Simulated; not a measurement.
# Ge4H (hydrogen-terminated (111) film, 8 layers): the gap up the ladder of methods, part 2 of 2

Wanted: a ladder of band gaps for Ge4H (hydrogen-terminated (111) film, 8 layers), from density functionals to G0W0.

Density functionals, hybrids and G0W0, plane waves, PAW. Known limits of the many-body steps: finite bands, screening cutoff and k mesh; no spin-orbit coupling in G0W0.

So far. Step 4 (HSE06 on the 6×6×1 mesh): Over mesh and listed points the gap is 0.904 eV, direct, at k = Γ. HSE06 against PBEsol: 0.904 − 0.223 = +0.681 eV. The runs also differ in occupations, so how much of this comes from the functional alone is not known. The program's warnings for this run: xc potential rough in thin density. Step 5 (G0W0@PBEsol, 6×6×1 mesh, 1051 empty bands, screening to …): Over 5 of 7 irreducible mesh points the G0W0 gap is 0.746 eV, direct, at k = Γ.

In doubt: masses and optical values from hybrid runs of this build are listed as unsure, which bears on the screening that GW takes from such a start.

## 6. G0W0@HSE06, 6×6×1 mesh, 488 empty bands, screening to 45 eV, PAW set soft_1 files

This step: G0W0 on HSE06, plane waves, PAW; PAW set soft_1.

File input.yaml:

```yaml
crystal:
  lattice:
    - [4.0408182696, 0.0, 0.0]
    - [-2.0204091348, 3.4994512736, 0.0]
    - [0.0, 0.0, 50.4]
  atoms:
    - { symbol: Ge, position: [0.3333333333, 0.6666666667, 0.3959602925] }
    - { symbol: Ge, position: [0.0, 0.0, 0.4111748767] }
    - { symbol: Ge, position: [0.0, 0.0, 0.4597187344] }
    - { symbol: Ge, position: [0.6666666667, 0.3333333333, 0.4756680567] }
    - { symbol: Ge, position: [0.6666666667, 0.3333333333, 0.5243319433] }
    - { symbol: Ge, position: [0.3333333333, 0.6666666667, 0.5402812656] }
    - { symbol: Ge, position: [0.3333333333, 0.6666666667, 0.5888251233] }
    - { symbol: Ge, position: [0.0, 0.0, 0.6040397075] }
    - { symbol: H, position: [0.3333333333, 0.6666666667, 0.3651328831] }
    - { symbol: H, position: [0.0, 0.0, 0.6348671169] }
  periodic: [true, true, false]
kpoints:
  mp_grid: { grid: [6, 6, 1] }
hamiltonian:
  xc: hse06
  pseudopotentials: { kind: paw, paw: { folder: soft_1 } }
scf:
  occupations: { method: fixed }
gw:
  n_empty_bands: 488
  ecut_chi: 45
  qp_bands: [v3, c3]
  qp_kpoints: band_edges
  screening: { model: contour_deformation }
```

Run with:

```sh
$ dft run input.yaml --threads 3 --pin off --max-ram 92160MiB --backend cuda --events-out ev --progress --plain --runs-dir out --devices 1 --max-vram 13GiB
```

Numbers of over 12 decimals in the logs are rounded to 6 here.

The program printed:

```text
GPUs: using 1 of 1 available (devices: 1).
[...]
GPU FFT provider: cuFFT
GPU libraries: cuBLAS 13.8.2, cuFFT 12.4.0, cuSOLVER 12.3.4
Crystal: 10 atoms, lattice volume = 712.689 Å³
Basis set: ecut = 420 eV, 13969 PW (Γ)
Bands: 69, of which v1, the nominal top of the filled ones, is band 57 counted from 1 (56 counted from 0)
Symmetry: 12 space group operations
[...]
k-points: 7 of 36
[...]
1    55     -5.7221   -15.0211     1.2554   -13.8670  0.7615    -5.6211    -5.6207  root
     1    56     -5.6927   -14.8910     1.2425   -13.7811  0.7652    -5.5605    -5.5601  root
[...]
6    57     -7.2280   -14.7137     1.7111   -13.1186  0.7488    -7.1123    -7.1120  root
     6    58     -1.8832    -7.2600    -3.4666   -10.9237  0.7719    -1.6849    -1.6859  root
     6    59     -1.7652    -7.2144    -3.4742   -10.8924  0.7714    -1.5600    -1.5614  root
     6    60     -1.7652    -7.2144    -3.4742   -10.8924  0.7714    -1.5600    -1.5614  root
[key lines of the parts left out:]
Free energy (F): -34398.237394 eV
Fermi energy:    -4.760461 eV
```

It took 4.3 min on 1 × NVIDIA H100 80GB HBM3 (shared by 6 runs) with 3 threads of AMD EPYC 7R13 (Zen 3), shared host; peak memory 3.8 GiB.

Numbers from this step:

```
bands summed                                    : 545
plane waves in the screening matrix             : 475
G0W0 gap over the corrected points              : 1.210 eV
k of the valence top                            : 0, 0, 0
k of the conduction bottom                      : 0, 0, 0
starting gap on the mesh                        : 0.9038 eV
Z at the valence top                            : 0.7711
Z at the conduction bottom                      : 0.7744
least direct G0W0 gap over the corrected points : 1.210 eV
```

Over 5 of 7 irreducible mesh points the G0W0 gap is 1.210 eV, direct, at k = Γ. The HSE06 gap of this run on the mesh is 0.904 eV. The two states that bound the G0W0 gap lie that far apart at the start, so the correction of the gap is 1.210 − 0.904 = +0.306 eV. G0W0@HSE06 against G0W0@PBEsol with 1108 bands: 1.210 − 0.746 = +0.464 eV. The runs also differ in empty bands (1051 and 488) and screening cutoff (eV) (75.0 and 45), so how much of this comes from the start alone is not known.

## 7. The ladder

Each gap is the least one over the points named; times are wall times on shared hosts, not benchmarks. A G0W0 time includes the run's own self-consistent start. Runs with listed points see these and the mesh alone, so an edge that moves elsewhere is missed. Rows marked * are further runs, not shown as steps, whose inputs differ from the G0W0 step on the same start in the columns given; solver thresholds can differ too. Rows marked ? have an edge level that the program doubts.

| level | mesh | files, cutoff | bands summed, screening | points | gap (eV) | valence top | conduction bottom | least direct gap (eV) | time |
| --- | --- | --- | --- | --- | --- | --- | --- | --- | --- |
| PBEsol | 6×6×1 | soft_1 PAW, 420 eV | - | mesh and path | 0.223 | Γ | Γ | 0.223 | 8.4 s |
| PBEsol+SOC | 6×6×1 | soft_1 PAW, 420 eV | - | mesh and listed points | 0.129 | Γ | Γ | 0.129 | 12 s |
| HSE06 | 6×6×1 | soft_1 PAW, 420 eV | - | mesh and listed points | 0.904 | Γ | Γ | 0.904 | 70 s |
| G0W0@PBEsol*? | 6×6×1 | soft_1 PAW, 420 eV | 481, 41 eV | 5 of 7 irreducible mesh points | 0.625 | Γ | Γ | 0.625 | 64 s |
| G0W0@PBEsol | 6×6×1 | soft_1 PAW, 420 eV | 1108, 75 eV | 5 of 7 irreducible mesh points | 0.746 | Γ | Γ | 0.746 | 88 s |
| G0W0@HSE06 | 6×6×1 | soft_1 PAW, 420 eV | 545, 45 eV | 5 of 7 irreducible mesh points | 1.210 | Γ | Γ | 1.210 | 4.3 min |

## 8. What came out

```
PBEsol, over mesh and path                                           : 0.223 eV
PBEsol+SOC, over mesh and listed points                              : 0.129 eV
HSE06, over mesh and listed points                                   : 0.904 eV
G0W0@PBEsol (1108 bands, 6×6×1), over 5 of 7 irreducible mesh points : 0.746 eV
G0W0@HSE06, over 5 of 7 irreducible mesh points                      : 1.210 eV
known limits                                                         : finite bands, screening cutoff and k mesh; no spin-orbit coupling in G0W0
```

What this shows: The rows run from 0.129 eV (PBEsol+SOC) to 1.210 eV (G0W0@HSE06). They differ in bands and screening cutoff of G0W0 and the points over which the gap was sought as well as in level, so only pairs that share these are like for like. PBEsol+SOC against PBEsol: 0.129 − 0.223 = −0.094 eV, with the same mesh, set of files (read in its fully relativistic form for the spin-orbit run) and cutoff, and both edges at the same k points. The spin-orbit run sees mesh and listed points alone, so its gap is an upper bound: the coupling can move an edge off these points, and the change over the zone, its sign included where it is small, is not known. G0W0@PBEsol (1108 bands, 6×6×1) moves the gap of its own start on the mesh by 0.746 − 0.223 = +0.523 eV, between the same two levels. Both edges that PBEsol shows over mesh and path lie at k points where levels were corrected. Levels at other points were not corrected, so a lower G0W0 gap elsewhere in the zone is not ruled out. G0W0@HSE06 moves the gap of its own start on the mesh by 1.210 − 0.904 = +0.306 eV, between the same two levels. Both edges that HSE06 shows over mesh and listed points lie at k points where levels were corrected. Levels at other points were not corrected, so a lower G0W0 gap elsewhere in the zone is not ruled out. What spin-orbit coupling does to the G0W0 levels was not computed, so no sum with the G0W0 gap is formed. For G0W0@PBEsol: from 481 bands and 41 eV to 1108 bands and 75 eV the gap moves by 0.746 − 0.625 = +0.121 eV; bands and screening cutoff rise together, so their parts are not told apart. Two runs can't test a law of convergence, so the limit is not known. The other G0W0 rows are shown at one basis each (545 bands), so their distance from the limit is not known here. The G0W0 runs are scalar-relativistic. No pair of G0W0 runs that differ in the mesh alone is shown (6×6×1 is a supercell whose nearest images lie 24 Å apart), so the error from the mesh is not known here. G0W0 is shown with one set of atomic data (soft_1 PAW), so the error from the files is not known here.

[Paths, hosts, dates, memory and timing lines, banners, echoed tables and standing remarks are left out of the program output.]

[Logs are printed without paths, hosts, clocks, repeated set-up lines and the standing remarks that a program may print on its own settings, such as how far it seeks lower states.]

[Runs of the session that timed out or met a known fault of the program may be left out.]

[Cells called generated may have been cut or substituted from an entry of the Crystallography Open Database or the Materials Project.]

[Hosts, paths, dates, database ids (printed as entryN), source tags and the programs' standing remarks are cut or masked in the printed files.]
